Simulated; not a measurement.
# Stack of Ti2CCl2 MXene under Ti2CO2 MXene, upper layer turned by 180° in a perpendicular field

What dipole does a perpendicular field induce in the stack of Ti2CCl2 MXene under Ti2CO2 MXene, upper layer turned by 180°? A positive field points along +c.

Program: an electronic-structure code. Level of theory: plane-wave DFT, PBEsol-D3(BJ), built-in PAW. Results are calculated unless marked as measured.

Most raw output is cut from this account.

## 1. The structure

The cell holds 10 atoms: 2 Cl, 4 Ti, 2 C and 2 O. Its edges and angles: a = 3.100 Å, b = 3.100 Å, c = 31.465 Å, α = 90.0°, β = 90.0°, γ = 120.0°. Regions: layer 1: Ti2CCl2 MXene, 5 atoms (2 Cl, 2 Ti and 1 C); layer 2: Ti2CO2 MXene, 5 atoms (2 O, 2 Ti and 1 C). Vacuum lies along c.

## 2. Relaxing the slab

The starting cell is a guess, so the in-plane lattice and the atoms are relaxed first, with the slab cut off from its images along the normal. The program lengthens the vector along the normal by itself, so c and the volume that it reports differ from the typed ones.

The input, input.yaml:

```yaml
crystal:
  lattice:
    - [3.10024, 0.0, 0.0]
    - [-1.55012, 2.6848865978, 0.0]
    - [0.0, 0.0, 31.4646722297]
  atoms:
    - { symbol: Cl, position: [0.3333333333, 0.6666666667, 0.2860350788] }
    - { symbol: Ti, position: [0.6666666667, 0.3333333333, 0.3396677333] }
    - { symbol: C, position: [0.0, 0.0, 0.3785453703] }
    - { symbol: Ti, position: [0.3333333333, 0.6666666667, 0.4174230074] }
    - { symbol: Cl, position: [0.6666666667, 0.3333333333, 0.4710556619] }
    - { symbol: O, position: [0.0, 0.0, 0.5664006882] }
    - { symbol: Ti, position: [0.6666666667, 0.3333333333, 0.6013051676] }
    - { symbol: C, position: [0.3333333333, 0.6666666667, 0.6401828047] }
    - { symbol: Ti, position: [0.0, 0.0, 0.6790604417] }
    - { symbol: O, position: [0.6666666667, 0.3333333333, 0.7139649212] }
  periodic: [true, true, false]
kpoints:
  mp_grid: { grid: [12, 12, 1] }
hamiltonian:
  xc: pbesol
  dispersion: d3bj
scf:
  occupations: { method: fermi_dirac, width: 0.05 }
  convergence: { dr2_threshold: 1.0e-09 }
relax:
  f_tol: 0.004
  max_steps: 90
  cell: {}
output:
  write_potential: true
  write_density: true
  volumetric_format: npy
```

Launch:

```sh
$ dft run input.yaml --threads 4 --pin off --max-ram 6144MiB --backend cpu --events-out ev --progress --plain --runs-dir out
```

Run time: 2.6 min. Hardware: 4 threads of Arm Neoverse V2, shared host; peak memory 1 GiB.

This run has no spin polarisation, although Ti can carry a moment.

Relaxation path:

| step | energy less that of the first step (eV) | largest force component (eV/Å) | volume (Å³) |
| --- | --- | --- | --- |
| 1 | 0.0000 | 3.4886 | 422.26 |
| 2 | -0.9583 | 0.7873 | 416.94 |
| 3 | -1.0585 | 0.3087 | 407.14 |
| 4 | -1.0784 | 0.2123 | 411.08 |
| 5 | -1.0815 | 0.0599 | 411.95 |
| 6 | -1.0833 | 0.0236 | 411.18 |
| 7 | -1.0833 | 0.0039 | 411.23 |
| 8* | -1.0783 | 0.0036 | 411.23 |
| 9 | -1.0784 | 0.0043 | 411.07 |
| 10 | -1.0785 | 0.0007 | 411.03 |
| 11* | -1.0783 | 0.0007 | 411.03 |

Relaxation steps marked * repeat the geometry before them on a plane-wave basis chosen anew for their cell, so energy and pressure can jump there.

Forces are held to the 6 operations that the run works with; a distortion that breaks them can't arise in this run.

| cell as run | before | after | change |
| --- | --- | --- | --- |
| a (Å) | 3.100 | 3.059 | -1.3 % |
| b (Å) | 3.100 | 3.059 | -1.3 % |

The atoms that moved most (Å, along periodic axes as changes of fractional coordinates times the final cell, across vacuum about the mean position):

```csv
atom,dx,dy,dz,length
O10,0.000,0.000,-0.489,0.489
Ti2,0.000,0.000,0.435,0.435
Cl1,0.000,0.000,0.434,0.434
Ti7,0.000,0.000,-0.376,0.376
C8,0.000,0.000,-0.327,0.327
C3,0.000,0.000,0.327,0.327
Ti9,0.000,0.000,-0.265,0.265
Ti4,0.000,0.000,0.225,0.225
```

This step gave:

- energy at zero smearing: -13647.3990 eV

The lattice constant a goes from 3.100 to 3.059 Å.

## 3. Atoms held, field 0

A sawtooth potential applies the field, turning back in the middle of the vacuum. With the dipole correction the typed value is the field outside the slab. The induced dipole is small, so the SCF threshold is tight.

The cell differs from the one that the last finished run ended in (c 50.729 → 30.541 Å).

The input, input.yaml:

```yaml
crystal:
  lattice:
    - [3.058748885, 0.0, 0.0]
    - [-1.5293744425, 2.6489542382, 0.0]
    - [0.0, 0.0, 30.5414238138]
  atoms:
    - { symbol: Cl, position: [0.3333333333, 0.6666666667, 0.2946817429] }
    - { symbol: Ti, position: [0.6666666667, 0.3333333333, 0.3499435454] }
    - { symbol: C, position: [0.0, 0.0, 0.3864643763] }
    - { symbol: Ti, position: [0.3333333333, 0.6666666667, 0.4231987161] }
    - { symbol: Cl, position: [0.6666666667, 0.3333333333, 0.4776530833] }
    - { symbol: O, position: [0.0, 0.0, 0.563868929] }
    - { symbol: Ti, position: [0.6666666667, 0.3333333333, 0.5929528332] }
    - { symbol: C, position: [0.3333333333, 0.6666666667, 0.6346005101] }
    - { symbol: Ti, position: [0.0, 0.0, 0.6767004521] }
    - { symbol: O, position: [0.6666666667, 0.3333333333, 0.7053182571] }
kpoints:
  mp_grid: { grid: [18, 18, 1] }
  band_path:
    path: [[0, 0, 0], [0.5, 0, 0], [0.33333333, 0.33333333, 0], [0, 0, 0]]
    npoints: 16
hamiltonian:
  xc: pbesol
  dispersion: d3bj
scf:
  occupations: { method: fermi_dirac, width: 0.05 }
  convergence: { dr2_threshold: 1.0e-10 }
efield:
  axis: 3
  dipole_correction: true
  ramp_position: 0.97
  ramp_width: 0.06
  amplitude: 0
output:
  dos: { projected: true, e_range: [-6, 5] }
  bader: true
  write_potential: true
  write_density: true
  volumetric_format: npy
  elf: true
```

The job ended after 47 s (4 threads; peak memory 0.93 GiB; 3.1 min of CPU time).

This step gave:

```yaml
energy_at_zero_smearing: -13647.4145 eV
work_function_upper_face: 5.419 eV
work_function_lower_face: 4.305 eV
dipole_along_the_normal: -0.04990 e·Å
step_between_the_vacuum_levels: 1.114 eV
```

Running mean over a fixed 2.7 Å (it still follows the layers) of the planar mean; the ramp of the sawtooth is left out. The electron's electrostatic potential energy less the Fermi level by z:

```
z (Å)  electron's electrostatic potential energy less the Fermi level (eV)
    4                                                                 4.30
    5                                                                 4.30
    6                                                                 4.28
    7                                                                 3.65
    8                                                                -1.09
    9                                                                -5.25
   10                                                                -9.31
   11                                                                -9.54
   12                                                                -10.6
   13                                                                -9.32
   14                                                                -8.44
   15                                                                -3.31
   16                                                                -1.30
   17                                                                -4.55
   18                                                                -9.03
   19                                                                -9.33
   20                                                                -9.59
   21                                                                -8.03
   22                                                                -2.76
   23                                                                 3.60
   24                                                                 5.37
   25                                                                 5.42
   26                                                                 5.42
   27                                                                 5.42
```

The density of states has structure finer than the step of the table below, so its rows give means over 0.2 eV, whole bins alone (the curve runs from -6 to 1.44 eV). Peaks (eV: height): -5.72: 18.2, -5.50: 23.3, -4.84: 20.1, -4.18: 16.7, -3.49: 16.3, -3.35: 14.9, 1.36: 14.4.

The density of states by energy, zero at the Fermi level; means over each step:

energy (eV), density of states (states/eV a cell) and a bar:
```
     -5.8        7.9 #####################
     -5.6        8.4 ######################
     -5.4       10.5 #############################
     -5.2        7.8 ####################
     -5.0       10.0 ###########################
     -4.8       11.0 ##############################
     -4.6        7.7 ####################
     -4.4        7.8 ####################
     -4.2        9.0 ########################
     -4.0        7.1 ##################
     -3.8        5.6 ##############
     -3.6        6.8 ##################
     -3.4        9.7 ##########################
     -3.2        7.2 ###################
     -3.0        4.7 ###########
     -2.8        4.0 #########
     -2.6        3.9 #########
     -2.4        3.2 #######
     -2.2        4.7 ###########
     -2.0        3.6 ########
     -1.8        2.2 ####
     -1.6        1.8 ###
     -1.4        2.0 ###
     -1.2        2.2 ####
     -1.0        1.5 ##
     -0.8        1.4 #
     -0.6        1.7 ##
     -0.4        1.2 #
     -0.2        0.9 
      0.0        2.1 ####
      0.2        5.5 ##############
      0.4        5.6 ##############
      0.6        3.5 ########
      0.8        2.4 ####
      1.0        3.4 ########
      1.2        6.9 ##################
```

Projected DOS per atom over height of the atomic layer and energy from the Fermi level. Layers: Cl Ti C Ti Cl O Ti C Ti O from below.

Values in states/eV, 22 rows by 10 columns, each cell a mean:
```
0.10 0.90 0.04 0.80 0.09 0.20 3.14 0.22 3.24 0.20
0.08 0.72 0.05 0.64 0.07 0.06 0.70 0.08 0.65 0.06
0.07 0.65 0.04 0.57 0.06 0.12 0.87 0.11 0.83 0.12
0.09 0.86 0.04 0.84 0.09 0.29 1.47 0.14 1.35 0.31
0.05 0.58 0.03 0.57 0.05 0.04 0.13 0.01 0.11 0.05
0.07 0.53 0.07 0.51 0.07 0.01 0.01 0.02 0.00 0.00
0.07 0.50 0.07 0.49 0.07 0.03 0.04 0.09 0.03 0.02
0.05 0.38 0.06 0.38 0.06 0.14 0.09 0.33 0.09 0.14
0.04 0.31 0.05 0.31 0.05 0.21 0.17 0.50 0.16 0.20
0.06 0.22 0.06 0.23 0.06 0.19 0.25 0.60 0.24 0.18
0.12 0.13 0.12 0.13 0.13 0.47 0.54 1.69 0.53 0.48
0.16 0.12 0.28 0.12 0.18 0.31 0.39 1.08 0.38 0.31
0.23 0.31 0.69 0.30 0.26 0.27 0.35 0.91 0.37 0.33
0.46 0.61 1.19 0.58 0.53 0.59 0.46 0.88 0.43 0.51
0.78 1.17 2.49 1.14 0.85 0.41 0.38 0.68 0.38 0.39
1.23 0.79 1.36 0.84 1.21 0.09 0.06 0.08 0.05 0.08
1.43 0.64 1.17 0.71 1.66 0.88 0.17 0.14 0.16 0.64
1.13 0.35 0.55 0.39 0.97 1.62 0.35 0.29 0.38 2.03
0.73 0.17 0.19 0.20 0.77 2.66 1.02 0.62 1.11 2.90
0.96 0.18 0.12 0.20 0.91 1.94 0.90 0.76 0.76 1.63
1.91 0.40 0.28 0.37 1.79 1.47 0.67 0.40 0.75 1.64
1.48 0.36 0.34 0.28 1.11 1.07 0.51 0.36 0.83 1.78
```
Columns: height of the atomic layer (Å) from 9 to 21.5 (not evenly spaced); rows upwards: energy from the Fermi level (eV) from -5.96 to 1.42.

The electronic bands at the labelled points (eV, zero at the Fermi level):

```
  point  band 38  band 39  band 40  band 41  band 42  band 43  band 44  band 45
      Γ    -1.29    -0.41    -0.41    -0.01    -0.01     0.02     0.23     0.23
halfway    -2.55    -1.85    -1.62    -1.18     0.26     0.84     1.01     1.12
      M    -2.55    -2.11    -2.07    -2.00     0.03     1.32     1.75     1.75
halfway    -3.28    -2.79    -2.41    -0.78     0.50     1.26     1.41     1.54
      K    -3.23    -3.09    -3.01     0.49     0.77     1.02     1.12     1.18
halfway    -3.03    -2.49    -1.77    -0.48     0.03     0.39     1.27     1.35
      Γ    -1.29    -0.41    -0.41    -0.01    -0.01     0.02     0.23     0.23
```

Electrostatic potential energy in the ca plane at fractional y = 0.333, with atoms of Ti and Cl and O within 0.2 Å of it. With pseudopotentials it is smooth inside the atoms' cores, unlike the true potential.

Values in eV, 5 rows by 16 columns, each cell a mean:
```
-22   2   1 -12 -17   6   0 -25  -7   3  -6  -5   9   9   9   9
-33   0   4 -24 -32   5  -5 -36 -16   5 -18 -23   8   9   9   9
-22   1   1 -12 -18   6   0 -25  -7   3  -6  -6   9   9   9   9
  0   0  -8   1   4   8   5  -1   2  -2  -7   5   8   9   9   9
  1   0  -8   1   5   8   5   0   2  -2  -7   5   8   9   9   9
```
Columns run along c (16.0 Å, from fractional 0.35 to 0.88 of the cell; values clipped at the 3rd and 97th percentile), rows up along a (3.1 Å). Atoms in or near the plane, at fractional coordinates: Cl at (0.48, 0.67), Ti at (0.59, 0.67), O at (0.71, 0.67).

Valence density in the ca plane at fractional y = 0.333, with atoms of Ti and Cl and O within 0.2 Å of it. It is the smooth field of the valence electrons, not physical close to the nuclei.

Ten steps, logarithmic in the rise over the least value, from '0' (0.0 e/Å³) to '9' (9.6 e/Å³), each cell a mean:
```
01223235653332223455421012356543222345542000
00112368984222224666642001489863222357863100
00111379985222234644642101589973212368974100
01122268974222224566541011479863222357863100
01233235543332223455421012345533322234431000
12344322233433432232210123332233333332210000
12444322234444432221100123432233444432110000
12344322333333332333210113333233333333210000
```
Columns run along c (16.0 Å, from fractional 0.26 to 0.78 of the cell), rows up along a (3.1 Å). Atoms in or near the plane, at fractional coordinates: Ti at (0.35, 0.67), Cl at (0.48, 0.67), Ti at (0.59, 0.67), O at (0.71, 0.67).

ELF in the ca plane at fractional y = 0.333, with atoms of Ti and Cl and O within 0.2 Å of it. It is the smooth field of the valence electrons, not physical close to the nuclei.

Values, 5 rows by 16 columns, each cell a mean:
```
0.20 0.34 0.34 0.35 0.32 0.22 0.79 0.81 0.14 0.20 0.45 0.29 0.19 0.62 0.69 0.15
0.03 0.08 0.39 0.37 0.21 0.36 0.62 0.79 0.23 0.26 0.35 0.21 0.20 0.63 0.75 0.24
0.21 0.34 0.35 0.35 0.30 0.23 0.78 0.81 0.14 0.20 0.45 0.29 0.20 0.62 0.69 0.15
0.60 0.75 0.24 0.44 0.44 0.16 0.36 0.31 0.15 0.53 0.20 0.62 0.28 0.16 0.20 0.02
0.62 0.77 0.24 0.45 0.44 0.15 0.34 0.29 0.15 0.55 0.20 0.63 0.29 0.16 0.18 0.02
```
Columns run along c (16.0 Å, from fractional 0.26 to 0.78 of the cell), rows up along a (3.1 Å). Atoms in or near the plane, at fractional coordinates: Ti at (0.35, 0.67), Cl at (0.48, 0.67), Ti at (0.59, 0.67), O at (0.71, 0.67).

The work function of the upper face is 5.42 eV.

## 4. Atoms held, field 0.03 V/Å

input.yaml: that of step 3 with these lines changed.

```diff
@@ -32,6 +32,4 @@
   ramp_width: 0.06
-  amplitude: 0
+  amplitude: 0.03
 output:
-  dos: { projected: true, e_range: [-6, 5] }
-  bader: true
   write_potential: true
@@ -39,2 +37 @@
   volumetric_format: npy
-  elf: true
```

Run time: 34 s. Hardware: 4 threads; peak memory 0.88 GiB.

The dipole is -0.0314 e·Å, 0.0185 e·Å from its value without field.

## 5. Atoms held, field -0.03 V/Å

input.yaml: that of step 4 with these lines changed.

```diff
@@ -32,3 +32,3 @@
   ramp_width: 0.06
-  amplitude: 0.03
+  amplitude: -0.03
 output:
```

Elapsed: 34 s, on 4 threads; peak memory 0.88 GiB.

The dipole is -0.0684 e·Å, -0.0185 e·Å from its value without field.

## 6. Single point, field 0.15 V/Å

input.yaml: that of step 5 with these lines changed.

```diff
@@ -32,3 +32,3 @@
   ramp_width: 0.06
-  amplitude: -0.03
+  amplitude: 0.15
 output:
```

Wall time 35 s (4 threads); peak memory 0.88 GiB; 2.3 min of CPU time.

The dipole is 0.0427 e·Å, 0.0926 e·Å from its value without field.

## 7. Atoms held, field 0.25 V/Å

input.yaml: that of step 6 with these lines changed.

```diff
@@ -32,3 +32,3 @@
   ramp_width: 0.06
-  amplitude: 0.15
+  amplitude: 0.25
 output:
```

Elapsed: 35 s, on 4 threads; peak memory 0.88 GiB.

The dipole is 0.104 e·Å, 0.154 e·Å from its value without field.

## 8. Atoms held, field -0.25 V/Å

input.yaml: that of step 7 with these lines changed.

```diff
@@ -32,4 +32,6 @@
   ramp_width: 0.06
-  amplitude: 0.25
+  amplitude: -0.25
 output:
+  dos: { projected: true, e_range: [-6, 5] }
+  bader: true
   write_potential: true
@@ -37 +39,2 @@
   volumetric_format: npy
+  elf: true
```

It took 52 s on 4 threads; peak memory 0.91 GiB.

The dipole is -0.204 e·Å, -0.154 e·Å from its value without field.

## 9. Response, atoms held

This step: plane-wave DFT, PBEsol-D3(BJ), built-in PAW; response to a field along the normal, atoms held.

The dipoles give the slope, and the difference of two potentials shows where the field is screened.

This step gave:

| Quantity | Value |
| --- | --- |
| equivalent conductor thickness p/(ε₀AE) | 13.79 Å |
| distance between the outer atoms | 12.54 Å |

Table of dipole of the cell by applied field:

```
applied field (V/Å)  dipole of the cell (e·Å)
             -0.250                    -0.204
             -0.030                   -0.0684
              0.000                   -0.0499
              0.030                   -0.0314
              0.150                    0.0427
              0.250                     0.104
```

Local field over the applied field, running mean. From the potentials at -0.03 and 0.03 V/Å; running mean over 2.5 Å. Local field over applied field against z:

| z (Å) | local field over applied field |
| --- | --- |
| 4.5 | 0.999 |
| 5.0 | 0.998 |
| 5.5 | 0.995 |
| 6.0 | 0.982 |
| 6.5 | 0.946 |
| 7.0 | 0.858 |
| 7.5 | 0.710 |
| 8.0 | 0.531 |
| 8.5 | 0.355 |
| 9.0 | 0.219 |
| 9.5 | 0.133 |
| 10.0 | 0.0888 |
| 10.5 | 0.0730 |
| 11.0 | 0.0615 |
| 11.5 | 0.0339 |
| 12.0 | 0.00870 |
| 12.5 | 0.00317 |
| 13.0 | 0.00115 |
| 13.5 | 0.00118 |
| 14.0 | 9.3e-4 |
| 14.5 | 8.7e-4 |
| 15.0 | 0.00183 |
| 15.5 | 0.00390 |
| 16.0 | 0.00699 |
| 16.5 | 0.00975 |
| 17.0 | 0.0119 |
| 17.5 | 0.0129 |
| 18.0 | 0.0119 |
| 18.5 | 0.0117 |
| 19.0 | 0.0161 |
| 19.5 | 0.0247 |
| 20.0 | 0.0379 |
| 20.5 | 0.0755 |
| 21.0 | 0.154 |
| 21.5 | 0.287 |
| 22.0 | 0.455 |
| 22.5 | 0.633 |
| 23.0 | 0.793 |
| 23.5 | 0.912 |
| 24.0 | 0.971 |
| 24.5 | 0.991 |
| 25.0 | 0.998 |
| 25.5 | 0.999 |
| 26.0 | 1.000 |

Electrons, planar mean, per unit field. Table of induced electron density by z:

z (Å), induced electron density (e/Å³ per V/Å) and a bar from the least value:
```
        5    0.00001 ##############
        6    0.00007 ###############
        7    0.00073 #################
        8    0.00372 ##############################
        9    0.00114 ###################
       10   -0.00103 ##########
       11    0.00038 ################
       12    0.00004 ###############
       13    0.00007 ###############
       14    0.00003 ###############
       15   -0.00004 ##############
       16   -0.00001 ##############
       17   -0.00008 ##############
       18   -0.00008 ##############
       19   -0.00002 ##############
       20   -0.00045 #############
       21   -0.00049 ############
       22   -0.00345 
       23   -0.00124 #########
       24   -0.00012 ##############
       25   -0.00001 ##############
       26    0.00000 ##############
```

By hand: between -0.03 and 0.03 V/Å the dipole changes by 0.03705 e·Å, a slope of 0.6175 e·Å²/V. A perfect conductor of thickness t has p = ε₀AEt, so t = 180.95 × 0.6175 / 8.102 = 13.79 Å (e/ε₀ = 180.95 V·Å, A in Å²).

The induced dipole is that of a conductor 13.79 Å thick.

## 10. Field on, atoms free, field 0.1 V/Å

This step: plane-wave DFT, PBEsol-D3(BJ), built-in PAW.

Now the atoms may follow the field. A weak field makes forces of meV/Å to tens of meV/Å, so the force tolerance is set well below the usual one.

input.yaml: that of step 8 with these lines changed.

```diff
@@ -17,6 +17,3 @@
 kpoints:
-  mp_grid: { grid: [18, 18, 1] }
-  band_path:
-    path: [[0, 0, 0], [0.5, 0, 0], [0.33333333, 0.33333333, 0], [0, 0, 0]]
-    npoints: 16
+  mp_grid: { grid: [12, 12, 1] }
 hamiltonian:
@@ -32,6 +29,7 @@
   ramp_width: 0.06
-  amplitude: -0.25
+  amplitude: 0.1
+relax:
+  f_tol: 0.001
+  max_steps: 60
 output:
-  dos: { projected: true, e_range: [-6, 5] }
-  bader: true
   write_potential: true
@@ -39,2 +37 @@
   volumetric_format: npy
-  elf: true
```

It took 31 s on 4 threads; peak memory 0.67 GiB.

No atom moved by 0.005 Å in the relaxation.

This step gave:

- energy at zero smearing: -13647.3996 eV
- dipole along the normal: 0.01187 e·Å

The relaxation took 4 steps and lowered the energy by 7.0e-5 eV; the largest force on the free atoms ends at 8.1e-4 eV/Å.

The dipole is 0.0119 e·Å, 0.0618 e·Å from its value without field.

[end of part 1 of 2]

[Logs are printed without paths, hosts, clocks, repeated set-up lines and the standing remarks that a program may print on its own settings, such as how far it seeks lower states.]

[Hosts, paths, dates, database ids (printed as entryN), source tags and the programs' standing remarks are cut or masked in the printed files.]

[Maps of the electrostatic potential energy from the program leave out the sawtooth potential of an applied field or a dipole correction, so their vacuum need not be flat; planar profiles and work functions include it.]

[The density of states shown here was stored with 400 of the rows of the run's finer table, so its peaks can read low, often by over a quarter, or be missed, and its means over a window can be off by a tenth or more.]
